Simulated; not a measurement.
# What other settings do to the phonons of LiHIF (built on the sites of a database entry of LiHF2), part 3 of 3

Which inputs matter for the phonons of LiHIF (built on the sites of a database entry of LiHF2), and which break the run?

DFT PBEsol, scalar-relativistic, plane waves, PAW.

So far, highest frequency on the path or at a solved wavevector (cm⁻¹): step 3 (response at finite wavevector) 3133.

The structure was built from a prototype and need not be the compound's stable phase.

**6. Test: a typed displacement of 0.01 Å**

The change under test: a typed displacement of 0.01 Å. A short step drowns in force noise and a long one picks up anharmonic terms. Against the base run the input also has finite displacements, to which this key belongs, in place of linear response, in the unit cell and no typed dielectric and Born tensors.

File input.yaml:

```yaml
crystal:
  lattice:
    - [2.1125765614, 1.2196984836, 5.7916167841]
    - [-2.1125765614, 1.2196984836, 5.7916167841]
    - [0.0, -2.4393914556, 5.7916179448]
  atoms:
    - { symbol: Li, position: [0.0066020205, 0.0066020205, 0.0066020205] }
    - { symbol: H, position: [0.4740983944, 0.4740983944, 0.4740983944] }
    - { symbol: F, position: [0.4175124216, 0.4175124216, 0.4175124216] }
    - { symbol: I, position: [0.6017871637, 0.6017871637, 0.6017871637] }
kpoints:
  mp_grid: { grid: [6, 6, 6] }
hamiltonian:
  xc: pbesol
scf:
  occupations: { method: fixed }
output:
  eigenvalues: true
phonons:
  method: fd
  supercell: [1, 1, 1]
  amplitude: 0.01
```

Run with:

```bash
dft run input.yaml --threads 4 --pin off --max-ram 7168MiB --backend cpu --events-out ev --progress --plain --runs-dir out
```

Numbers of over 12 decimals in the logs are rounded to 6 here.

What it wrote:

```text
[...]
Crystal: 4 atoms, lattice volume = 89.540 Å³
Basis set: ecut = 420 eV, 1753 PW (Γ), exchange–correlation on 90×90×90 points (8 copies of the dense FFT grid, shifted against one another)
Bands: 18, of which v1, the nominal top of the filled ones, is band 14 counted from 1 (13 counted from 0)
Symmetry: 6 space group operations
k-points: 32 of 216 (time reversal used)
[...]
SCF iter   1: F=—  HF=-8453.995551 eV  |F-HF|=—  |Δ(HF+E_count)|=         —  Δρ=4.67e-3  dr2=1.33e-2  ethr=1.77e-3  ⟨swp⟩=5.4  Hψ=2760  notcnv=0  defer=59
[...]
SCF iter   8: F=-8453.990258 eV  HF=-8453.990258 eV  |F-HF|=2.10e-9  |Δ(HF+E_count)|=   3.92e-8  Δρ=7.09e-7  dr2=6.17e-10  ethr=3.57e-12  ⟨swp⟩=7.4  Hψ=3671  notcnv=0
SCF 1 converged in 8 iterations: F = -8453.990258 eV  dr2 = 6.17e-10
[...]
Symmetry: 2 space group operations
k-points: 68 of 216 (time reversal used)
[...]
SCF iter   7: F=-8453.990196 eV  HF=-8453.990196 eV  |F-HF|=1.00e-10  |Δ(HF+E_count)|=   1.71e-9  Δρ=2.50e-7  dr2=6.37e-11  ethr=1.00e-12  ⟨swp⟩=6.0  Hψ=4788  notcnv=0
SCF 2 converged in 7 iterations: F = -8453.990196 eV  dr2 = 6.37e-11
[...]
SCF iter   4: F=-8453.990193 eV  HF=-8453.990193 eV  |F-HF|=1.67e-10  |Δ(HF+E_count)|=  3.60e-10  Δρ=2.80e-7  dr2=5.71e-11  ethr=1.00e-12  ⟨swp⟩=5.5  Hψ=4704  notcnv=0
SCF 3 converged in 4 iterations: F = -8453.990193 eV  dr2 = 5.71e-11
[...]
SCF iter   8: F=-8453.989641 eV  HF=-8453.989641 eV  |F-HF|=7.46e-11  |Δ(HF+E_count)|=  7.06e-10  Δρ=1.90e-7  dr2=4.03e-11  ethr=1.00e-12  ⟨swp⟩=5.8  Hψ=4835  notcnv=0
SCF 4 converged in 8 iterations: F = -8453.989641 eV  dr2 = 4.03e-11
[...]
SCF iter   5: F=-8453.989645 eV  HF=-8453.989645 eV  |F-HF|=4.00e-11  |Δ(HF+E_count)|=  5.42e-10  Δρ=1.97e-7  dr2=2.45e-11  ethr=1.00e-12  ⟨swp⟩=5.5  Hψ=4522  notcnv=0
SCF 5 converged in 5 iterations: F = -8453.989645 eV  dr2 = 2.45e-11
[...]
SCF iter   7: F=-8453.989688 eV  HF=-8453.989688 eV  |F-HF|=1.51e-10  |Δ(HF+E_count)|=   4.27e-9  Δρ=2.28e-7  dr2=7.61e-11  ethr=1.00e-12  ⟨swp⟩=4.0  Hψ=5244  notcnv=0
SCF 6 converged in 7 iterations: F = -8453.989688 eV  dr2 = 7.61e-11
[...]
SCF iter   5: F=-8453.989684 eV  HF=-8453.989684 eV  |F-HF|=2.36e-11  |Δ(HF+E_count)|=  3.27e-10  Δρ=8.20e-8  dr2=8.44e-12  ethr=1.00e-12  ⟨swp⟩=5.0  Hψ=4187  notcnv=0
SCF 7 converged in 5 iterations: F = -8453.989684 eV  dr2 = 8.44e-12
[...]
SCF iter   8: F=-8453.990132 eV  HF=-8453.990132 eV  |F-HF|=2.91e-11  |Δ(HF+E_count)|=  6.84e-10  Δρ=2.01e-7  dr2=2.97e-11  ethr=1.00e-12  ⟨swp⟩=4.0  Hψ=5554  notcnv=0
SCF 8 converged in 8 iterations: F = -8453.990132 eV  dr2 = 2.97e-11
[...]
SCF iter   5: F=-8453.990134 eV  HF=-8453.990134 eV  |F-HF|=7.28e-12  |Δ(HF+E_count)|=  2.29e-10  Δρ=3.53e-7  dr2=7.28e-11  ethr=1.00e-12  ⟨swp⟩=5.0  Hψ=4324  notcnv=0
SCF 9 converged in 5 iterations: F = -8453.990134 eV  dr2 = 7.28e-11
SCF converged after 8 iterations
Free energy (F): -8453.990258 eV
[...]
Internal energy: -8453.990258 eV  (E = F + TS)
E sigma→0 (E₀):  -8453.990258 eV
Fermi energy:    1.381969 eV
[...]
--- Forces (eV/Å), atoms counted from 1 ---
  atom   1  Li     0.00000000     0.00000000     0.00006376
  atom   2  H     -0.00000000    -0.00000000    -0.00007397
  atom   3  F      0.00000000    -0.00000000    -0.00000297
  atom   4  I      0.00000000     0.00000000     0.00000985
  max |Σ_I F_I| component: 3.33e-6 eV/Å
--- Band table (eV; the first three rows and the last of 32) ---
  k-point 0: bands = [... 10 lower, -2.8761, 0.0255, 1.3648, 1.3648, 4.8536, 7.1230, 8.9844, 8.9844]
  k-point 1: bands = [... 10 lower, -2.8892, 0.0560, 0.6399, 1.1886, 5.2654, 7.7785, 8.9646, 9.4494]
  k-point 2: bands = [... 10 lower, -2.9153, -0.4569, 0.1654, 0.8775, 6.0907, 7.7032, 8.2262, 9.4304]
  k-point 31: bands = [... 10 lower, -2.8814, -0.6761, 1.3820, 1.3820, 6.4678, 7.2896, 8.4436, 8.9002]
[...]
ASR residual: 2.926e-4 → 0.000e0 eV/Å²; symmetrization residual: 5.003e-4 eV/Å²
  largest component of a force at the reference: 7.4e-5 eV/Å
  ASR residual per site (eV/Å²): 6.39e-5 1.16e-4 1.05e-4 2.93e-4
[...]
```

Run time: 18 s. Hardware: 4 threads of Arm Neoverse V1, shared host; peak memory 0.53 GiB.

Numbers from this step:

* sum-rule residual before enforcement: 2.93e-4 eV/Å²
* lowest optical zone-centre mode: -58.1 cm⁻¹

Without the LO-TO term. Patterns of degenerate modes are one choice out of their space. The modes at Γ (shares of kinetic energy by element, %) (negative means imaginary):

| mode | frequency (cm⁻¹) | symmetry | Li % | H % | F % | I % |
| --- | --- | --- | --- | --- | --- | --- |
| 1 | -58.1 | E | 5 | 2 | 83 | 10 |
| 2 | -58.1 | E | 5 | 2 | 83 | 10 |
| 3 | 0.0 | acoustic | 5 | 1 | 12 | 82 |
| 4 | 0.0 | acoustic | 5 | 1 | 12 | 82 |
| 5 | 0.0 | acoustic | 5 | 1 | 12 | 82 |
| 6 | 209.8 | A1 | 52 | 2 | 30 | 16 |
| 7 | 231.6 | E | 91 | 0 | 2 | 7 |
| 8 | 231.6 | E | 91 | 0 | 2 | 7 |
| 9 | 253.0 | A1 | 43 | 3 | 52 | 2 |
| 10 | 656.9 | E | 0 | 97 | 3 | 0 |
| 11 | 656.9 | E | 0 | 97 | 3 | 0 |
| 12 | 2980.2 | A1 | 0 | 95 | 5 | 0 |

With finite displacements and a typed displacement of 0.01 Å in place of linear response, the modes at Γ move by up to 1.0 cm⁻¹.

**7. Outcome**

- highest optical mode at the zone centre (no LO-TO term), base: 2980 cm⁻¹
- lowest optical zone-centre mode, base: -58.0 cm⁻¹
- highest optical mode at the zone centre (no LO-TO term), a typed displacement of 0.002 Å: 2980 cm⁻¹
- lowest optical zone-centre mode, a typed displacement of 0.002 Å: -58.0 cm⁻¹
- highest optical mode at the zone centre (no LO-TO term), a typed displacement of 0.01 Å: 2980 cm⁻¹
- lowest optical zone-centre mode, a typed displacement of 0.01 Å: -58.1 cm⁻¹

**Reading.** Of the tests that ran, the largest move (10.8 cm⁻¹) comes with looser force threshold. With finite displacements and looser force threshold in place of linear response, the modes at Γ move by up to 10.8 cm⁻¹, and the result is not to be trusted. With finite displacements and a typed displacement of 0.002 Å in place of linear response, the modes at Γ move by less than 0.1 cm⁻¹. With finite displacements and a typed displacement of 0.01 Å in place of linear response, the modes at Γ move by up to 1.0 cm⁻¹. The base run itself has imaginary modes: it ran to its end, but the structure is not a minimum. The program warns that the interpolation holds no quadrupole term, so branches close to Γ can be off in this crystal. Spin-orbit coupling is left out, which can matter for the heavy elements here. The starting cell was built on a prototype and not taken from a measurement, so the phase need not exist. These are harmonic frequencies at zero temperature: anharmonic shifts, linewidths and thermal expansion are left out.

[Logs are printed without paths, hosts, clocks, repeated set-up lines and the standing remarks that a program may print on its own settings, such as how far it seeks lower states.]

[Hosts, paths, dates, database ids (printed as entryN), source tags and the programs' standing remarks are cut or masked in the printed files.]
